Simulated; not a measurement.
# SnGe monolayer: modes against uniaxial strain along the armchair direction, normal to a, with the width clamped

Wanted: the shifts of the zone-centre modes of SnGe monolayer with strain.

Method: DFT PBEsol, scalar-relativistic, plane waves, PAW; PAW set soft_1.

Most raw output is cut from this account.

### Step 1. Starting point

The cell holds 2 atoms: 1 Ge and 1 Sn. Its edges and angles: a = 4.350 Å, b = 4.350 Å, c = 25.300 Å, α = 90.0°, β = 90.0°, γ = 120.0°. Vacuum lies along c. The height across the vacuum is the one that the program set for its solve, not the one typed.

Structure file:

```cif
data_structure
_symmetry_space_group_name_H-M 'P 1'
_symmetry_Int_Tables_number 1
_cell_length_a 4.3500
_cell_length_b 4.3500
_cell_length_c 25.3000
_cell_angle_alpha 90.000
_cell_angle_beta 90.000
_cell_angle_gamma 120.000
_cell_volume 414.60
loop_
_atom_site_label
_atom_site_type_symbol
_atom_site_fract_x
_atom_site_fract_y
_atom_site_fract_z
_atom_site_occupancy
Ge1 Ge 0.33333 0.66667 0.41008 1
Sn2 Sn 0.66667 0.33333 0.38043 1
```

### Step 2. Bringing the structure to rest

Harmonic phonons are second derivatives at a point where the forces vanish, and they are wanted at zero stress, so atoms and cell are relaxed first. The program lengthens the typed cell of 20.0 Å along the normal to 25.3 Å, as its cut-off of the electrostatics needs, and moves no atom.

File input.yaml:

```yaml
crystal:
  lattice:
    - [4.35, 0.0, 0.0]
    - [-2.175, 3.76721, 0.0]
    - [0.0, 0.0, 20.0]
  atoms:
    - { symbol: Ge, position: [0.333333, 0.666667, 0.51875] }
    - { symbol: Sn, position: [0.666667, 0.333333, 0.48125] }
  periodic: [true, true, false]
kpoints:
  mp_grid: { grid: [9, 9, 1] }
hamiltonian:
  xc: pbesol
  pseudopotentials: { kind: paw, paw: { folder: soft_1 }, xc_functional: pbe }
scf:
  occupations: { method: gaussian, width: 0.01 }
output:
  forces: true
  stress: true
  eigenvalues: true
relax:
  adjacent_minimum: "off"
  f_tol: 0.005
  max_steps: 80
  cell: { stress_2d_tol: 0.02 }
```

On the command line:

```bash
> dft run input.yaml --threads 4 --pin off --max-ram 16384MiB --backend cpu --events-out ev --progress --plain --runs-dir out
```

Wall time 16 s (4 threads of Arm Neoverse V1, shared host); peak memory 0.67 GiB.

The steps of the relaxation:

```csv
step,energy less that of the first step (eV),largest force component (eV/Å),volume (Å³)
1,0.0000,0.0741,414.60
2,-0.0073,0.0207,408.37
3,-0.0082,0.0163,404.35
4,-0.0083,0.0011,405.04
5*,-0.0082,0.0011,405.04
```

Relaxation steps marked * repeat the geometry before them on a plane-wave basis chosen anew for their cell, so energy and pressure can jump there.

The run keeps the 6 symmetry operations that it works with, so distortions that break them were not tested.

```csv
cell as run,before,after,change
a (Å),4.350,4.300,-1.2 %
b (Å),4.350,4.300,-1.2 %
```

Final coordinates:

```cif
data_structure
_symmetry_space_group_name_H-M 'P 1'
_symmetry_Int_Tables_number 1
_cell_length_a 4.2996
_cell_length_b 4.2996
_cell_length_c 25.3000
_cell_angle_alpha 90.000
_cell_angle_beta 90.000
_cell_angle_gamma 120.000
_cell_volume 405.04
loop_
_atom_site_label
_atom_site_type_symbol
_atom_site_fract_x
_atom_site_fract_y
_atom_site_fract_z
_atom_site_occupancy
Ge1 Ge 0.33333 0.66667 0.41003 1
Sn2 Sn 0.66667 0.33333 0.38049 1
```

Numbers from this step:

- gap on the k-mesh: 0.2170 eV
- area per atom: 8.005 Å²

The relaxation ends with a largest force component of 0.0011 eV/Å.

### Step 3. Tight relaxation

Phonons need small forces and stress, so the relaxation is finished with tight tolerances on 9×9×1 k points.

input.yaml, the sections that differ from step 2:

```yaml
crystal:
  lattice:
    - [4.299552557, 0.0, 0.0]
    - [-2.1497762785, 3.7235217393, 0.0]
    - [0.0, 0.0, 25.3]
  atoms:
    - { symbol: Ge, position: [0.3333333333, 0.6666666667, 0.410026041] }
    - { symbol: Sn, position: [0.6666666667, 0.3333333333, 0.380487793] }
  periodic: [true, true, false]
output:
  forces: true
  stress: true
  eigenvalues: true
  write_density: true
  write_potential: true
  elf: true
  volumetric_format: npy
relax:
  adjacent_minimum: "off"
  f_tol: 0.001
  max_steps: 60
  cell: { stress_2d_tol: 0.002 }
# kpoints, hamiltonian, scf: as in step 2
```

The job ended after 11 s (4 threads; peak memory 0.66 GiB; 39 s of CPU time).

Little changed from the start: no atom moved by 0.005 Å and no cell edge by 0.1 %.

Electrostatic potential energy in the ac plane at fractional y = 0.333, with atoms of Sn within 0.2 Å of it. With pseudopotentials it is smooth inside the atoms' cores, unlike the true potential.

Ten even steps from '0' (-13 eV) to '9' (0 eV), each cell a mean:
```
99999999999999
99999999999999
99999999999999
99999999999999
99999999999999
99999999999999
99999999999999
99999999999999
99999999999999
99999999999999
99999999999999
99999999999999
99999999999999
87777775444577
66666400364003
88998631111125
99999998888889
99999999999999
99999999999999
99999999999999
99999999999999
99999999999999
99999999999999
99999999999999
```
Columns run along a (4.3 Å; values clipped at the 3rd and 97th percentile), rows up along c (25.3 Å). Atoms in or near the plane, at fractional coordinates: Sn at (0.67, 0.38).

ELF in the ac plane at fractional y = 0.333, with atoms of Sn within 0.2 Å of it. It is the smooth field of the valence electrons, not physical close to the nuclei.

Ten even steps from '0' (0.00) to '9' (0.52), each cell a mean:
```
00000000000000
00000000000000
00000000000000
00000000000000
00000000000000
00000000000000
00000000000000
00000000000000
00000000000000
00000000000000
00000000000000
00000000000000
34544322111122
99999875544568
98789963101358
85347986544689
31112578999975
00000001122110
00000000000000
00000000000000
00000000000000
00000000000000
00000000000000
00000000000000
```
Columns run along a (4.3 Å), rows up along c (25.3 Å). Atoms in or near the plane, at fractional coordinates: Sn at (0.67, 0.38).

Valence density in the ac plane at fractional y = 0.333, with atoms of Sn within 0.2 Å of it. It is the smooth field of the valence electrons, not physical close to the nuclei.

Ten steps, logarithmic in the rise over the least value, from '_' (0.00 × 1e0 e/Å³) to '@' (7.76 × 1e0 e/Å³), each cell a mean:
```
____________________________
____________________________
____________________________
____________________________
____________________________
____________________________
____________________________
____________________________
____________________________
____________________________
____________________________
____________________________
____________________________
....::::....::::::::::::::..
::::::::::--==##@@@@@@##++--
..........::--++######++--::
________________......______
____________________________
____________________________
____________________________
____________________________
____________________________
____________________________
____________________________
```
Columns run along a (4.3 Å), rows up along c (25.3 Å). Atoms in or near the plane, at fractional coordinates: Sn at (0.67, 0.38).

The largest force component left is 0.75 meV/Å, within the tolerances set.

### Step 4. Zone-centre response at rest

The force constants come from the linear response of the density to a displacement.

The modes at rest are the reference of the series.

input.yaml, the sections that differ from step 3:

```yaml
crystal:
  lattice:
    - [4.2995433708, 0.0, 0.0]
    - [-2.1497716854, 3.7235137838, 0.0]
    - [0.0, 0.0, 25.3]
  atoms:
    - { symbol: Ge, position: [0.3333333333, 0.6666666667, 0.4100368925] }
    - { symbol: Sn, position: [0.6666666667, 0.3333333333, 0.3804769415] }
  periodic: [true, true, false]
output:
  eigenvalues: true
phonons:
  method: dfpt
# kpoints, hamiltonian, scf: as in step 3
# relax: removed
```

Elapsed: 26 s, on 4 threads; peak memory 1.2 GiB; 98 s of CPU time.

This step gave:

| Item | Value |
| --- | --- |
| sum-rule residual before enforcement | 6.47e-5 eV/Å² |
| point group | 3m |
| highest optical mode at the zone centre (no LO-TO term) | 235.2 cm⁻¹ |
| lowest optical zone-centre mode | 142.6 cm⁻¹ |

Without the LO-TO term. Patterns of degenerate modes are one choice out of their space. Modes at Γ, with each element's share of the kinetic energy:

```csv
mode,frequency (cm⁻¹),symmetry,Ge %,Sn %
1,0.0,acoustic,38,62
2,0.0,acoustic,38,62
3,0.0,acoustic,38,62
4,142.6,A1,62,38
5,235.2,E,62,38
6,235.2,E,62,38
```

Displacements in mode 4 (142.6 cm⁻¹), the largest set to 1:
```
Ge1  0.00  0.00  1.00
Sn2  0.00  0.00 -0.61
```

Displacements in mode 6 (235.2 cm⁻¹), the largest set to 1:
```
Ge1  1.00  0.00  0.00
Sn2 -0.61  0.00  0.00
```

Before it was imposed, the acoustic sum rule was missed by 6.5e-5 eV/Å². Small misses are needed for a sound result but don't prove that mesh and cutoff are converged. The lowest optical mode is real, 143 cm⁻¹.

### Step 5. A member of the series: uniaxial strain of +4 % along the armchair direction, normal to a, with the width clamped

The cell takes a uniaxial strain of +4 % along the armchair direction, normal to a, with the width clamped. The cell is held, and the atoms relax in it.

input.yaml, the sections that differ from step 4:

```yaml
crystal:
  lattice:
    - [4.2995433708, 0.0, 0.0]
    - [-2.1497716854, 3.872454335, 0.0]
    - [0.0, 0.0, 25.3]
  atoms:
    - { symbol: Ge, position: [0.3347541834, 0.6695083668, 0.4095468083] }
    - { symbol: Sn, position: [0.6652458166, 0.3304916332, 0.3809670257] }
  periodic: [true, true, false]
output:
  forces: true
  stress: true
  eigenvalues: true
relax:
  adjacent_minimum: "off"
  f_tol: 0.001
  max_steps: 60
# kpoints, hamiltonian, scf: as in step 4
# phonons: removed
```

Elapsed: 22 s, on 4 threads; peak memory 0.74 GiB.

Hardly anything moved in the relaxation; the energy changed by under 0.2 meV an atom.

Numbers from this step:

```
gap on the k-mesh : 0.07261 eV
area per atom     : 8.325 Å²
```

The largest force component left is 0.55 meV/Å.

### Step 6. Zone-centre modes of the member: uniaxial strain of +4 % along the armchair direction, normal to a, with the width clamped

The zone-centre modes follow for uniaxial strain of +4 % along the armchair direction, normal to a, with the width clamped.

input.yaml, the sections that differ from step 5:

```yaml
crystal:
  lattice:
    - [4.2995433708, 0.0, 0.0]
    - [-2.1497716854, 3.872454335, 0.0]
    - [0.0, 0.0, 25.3]
  atoms:
    - { symbol: Ge, position: [0.3351465004, 0.6702930008, 0.4094126392] }
    - { symbol: Sn, position: [0.6648534996, 0.3297069992, 0.3811011948] }
  periodic: [true, true, false]
output:
  eigenvalues: true
phonons:
  method: dfpt
# kpoints, hamiltonian, scf: as in step 5
# relax: removed
```

Run time: 36 s. Hardware: 4 threads; peak memory 1.2 GiB.

This step gave:

- sum-rule residual before enforcement: 8.05e-5 eV/Å²
- point group: m
- highest optical mode at the zone centre (no LO-TO term): 222.9 cm⁻¹
- lowest optical zone-centre mode: 139.3 cm⁻¹

Without the LO-TO term. Patterns of degenerate modes are one choice out of their space. Modes at Γ, with each element's share of the kinetic energy:

```csv
mode,frequency (cm⁻¹),symmetry,Ge %,Sn %
1,0.0,acoustic,38,62
2,0.0,acoustic,38,62
3,0.0,acoustic,38,62
4,139.3,A',62,38
5,219.2,A',62,38
6,222.9,A'',62,38
```

The lowest optical mode is real, 139 cm⁻¹, and the highest lies at 222.9 cm⁻¹.

Between step 4 and this run (strain 4 %) the value for the highest optical mode at the zone centre (no LO-TO term) moves from 235 cm⁻¹ to 223 cm⁻¹ (-5 %).

### Step 7. Relaxation of a member: uniaxial strain of -3 % along the armchair direction, normal to a, with the width clamped

The cell takes a uniaxial strain of -3 % along the armchair direction, normal to a, with the width clamped. The cell is held, and the atoms relax in it.

input.yaml, the sections that differ from step 6:

```yaml
crystal:
  lattice:
    - [4.2995433708, 0.0, 0.0]
    - [-2.1497716854, 3.6118083704, 0.0]
    - [0.0, 0.0, 25.3]
  atoms:
    - { symbol: Ge, position: [0.3321923721, 0.6643847441, 0.4104234763] }
    - { symbol: Sn, position: [0.6678076279, 0.3356152559, 0.3800903577] }
  periodic: [true, true, false]
output:
  forces: true
  stress: true
  eigenvalues: true
relax:
  adjacent_minimum: "off"
  f_tol: 0.001
  max_steps: 60
# kpoints, hamiltonian, scf: as in step 6
# phonons: removed
```

The job ended after 19 s (4 threads; peak memory 0.72 GiB; 74 s of CPU time).

The steps of the relaxation:

```csv
step,energy less that of the first step (eV),largest force component (eV/Å)
1,0.0000,0.0969
2,-0.0005,0.0438
3,-0.0007,0.0007
4,-0.0007,0.0007
```

The run keeps the 2 symmetry operations that it works with, so distortions that break them were not tested.

The relaxed structure:

```xyz
2
Lattice="4.2995 0.0000 0.0000 -2.1498 3.6118 0.0000 0.0000 0.0000 25.3000" Properties=species:S:1:pos:R:3
Ge    0.0000    2.3951   10.3892
Sn    2.1498    1.2168    9.6108
```

Numbers from this step:

```yaml
gap_on_the_k_mesh: 0.1406 eV
area_per_atom: 7.765 Å²
```

The largest force component left is 0.68 meV/Å.

### Step 8. Zone-centre modes of the member: uniaxial strain of -3 % along the armchair direction, normal to a, with the width clamped

The zone-centre modes follow for uniaxial strain of -3 % along the armchair direction, normal to a, with the width clamped.

input.yaml, the sections that differ from step 7:

```yaml
crystal:
  lattice:
    - [4.2995433708, 0.0, 0.0]
    - [-2.1497716854, 3.6118083704, 0.0]
    - [0.0, 0.0, 25.3]
  atoms:
    - { symbol: Ge, position: [0.3315583043, 0.6631166086, 0.410641009] }
    - { symbol: Sn, position: [0.6684416957, 0.3368833914, 0.379872825] }
  periodic: [true, true, false]
output:
  eigenvalues: true
phonons:
  method: dfpt
# kpoints, hamiltonian, scf: as in step 7
# relax: removed
```

Elapsed: 33 s, on 4 threads; peak memory 1.2 GiB; 2.1 min of CPU time.

Numbers from this step:

| Property | Result |
| --- | --- |
| sum-rule residual before enforcement | 4.77e-5 eV/Å² |
| highest optical mode at the zone centre (no LO-TO term) | 246.6 cm⁻¹ |
| lowest optical zone-centre mode | 146.5 cm⁻¹ |

Without the LO-TO term. Patterns of degenerate modes are one choice out of their space. Modes at Γ, with each element's share of the kinetic energy:

```csv
mode,frequency (cm⁻¹),symmetry,Ge %,Sn %
1,0.0,acoustic,38,62
2,0.0,acoustic,38,62
3,0.0,acoustic,38,62
4,146.5,A',62,38
5,244.4,A'',62,38
6,246.6,A',62,38
```

The lowest optical mode is real, 146 cm⁻¹, and the highest lies at 246.6 cm⁻¹.

For the highest optical mode at the zone centre (no LO-TO term), step 4 gave 235 cm⁻¹; this run, with strain -3 %, gives 247 cm⁻¹ (+5 %).

### Step 9. The series together

The members are set side by side, also those not shown above.

Energies are extrapolated to zero smearing, and E0 is that at rest; members with a gap under 0.05 eV are left out; the cell is clamped and the atoms are relaxed; all runs use 9×9×1 k points and Gaussian smearing of 0.01 eV. State of the crystal along the series:

```csv
strain (%),E - E0 (meV/atom),gap on mesh (eV)
-3,9.365,0.1406
-2,4.117,0.2263
-1,1.019,0.221
0,0,0.217
1,0.9838,0.2143
2,3.89,0.2129
3,8.634,0.1705
4,15.12,0.07261
```

Optical modes are counted from below at rest and tracked from member to member by their patterns, and modes that stay within 0.3 cm⁻¹ of each other stand once; labels, where given, are those at rest, then, where named, those of the strained cell; members with a gap under 0.05 eV are left out; the cell is clamped and the atoms are relaxed; all runs use 9×9×1 k points and Gaussian smearing of 0.01 eV. Optical modes along the series:

```csv
strain (%),optical mode 1 A1 to A' (cm⁻¹),optical mode 2 E to A' single part (cm⁻¹),optical mode 3 E to A'' single part (cm⁻¹)
-3,146.5,246.6,244.4
-2,145,243,241.4
-1,143.7,239.2,238.3
0,142.6,235.2,235.2
1,141.5,231.3,232.1
2,140.7,227.2,229.1
3,139.9,223.2,226
4,139.3,219.2,222.9
```

Value and slope at zero strain of a cubic (a lower polynomial where under five rows exist) through the rows within 2 % of rest. Slopes at rest:

```csv
mode,frequency (cm⁻¹),shift per percent of strain (cm⁻¹)
optical mode 1 A1 to A',142.6,-1.09
optical mode 2 E to A' single part,235.2,-3.97
optical mode 3 E to A'' single part,235.2,-3.1
```

### Step 10. Summary of results

```
members                                                          : 8
highest optical mode at the zone centre (no LO-TO term), at rest : 235.2 cm⁻¹
optical mode 1 A1 to A', shift per percent                       : -1.09 cm⁻¹
optical mode 2 E to A' single part, shift per percent            : -3.97 cm⁻¹
optical mode 3 E to A'' single part, shift per percent           : -3.10 cm⁻¹
```

**Reading.** The strain lowers the symmetry: the level at 235.2 cm⁻¹ splits, into 219.2 and 222.9 cm⁻¹ at +4 %. The fastest shift in the table of slopes is -4.0 cm⁻¹ for each percent (optical mode 2 E to A' single part). The width is clamped, so the contraction across the strain that a free sheet shows is left out. At strain (%) 5 the gap on the mesh is under 0.05 eV, where mesh and smearing no longer suit, so this member is left out. These are harmonic frequencies at zero temperature: anharmonic shifts, linewidths and thermal expansion are left out. Spin-orbit coupling is left out, which can matter for the heavy elements here. The starting cell was built on a prototype and not taken from a measurement. The PAW files were made for PBE; the program adapts parts of them to the functional of the run, but their partial waves stay those of PBE, an approximation that was not tested in this session. Only the zone centre was solved, so an instability at another wavevector cannot show here. In a sheet the LO-TO splitting vanishes at the zone centre, so no such term is missing here.

[Logs are printed without paths, hosts, clocks, repeated set-up lines and the standing remarks that a program may print on its own settings, such as how far it seeks lower states.]

[Hosts, paths, dates, database ids (printed as entryN), source tags and the programs' standing remarks are cut or masked in the printed files.]
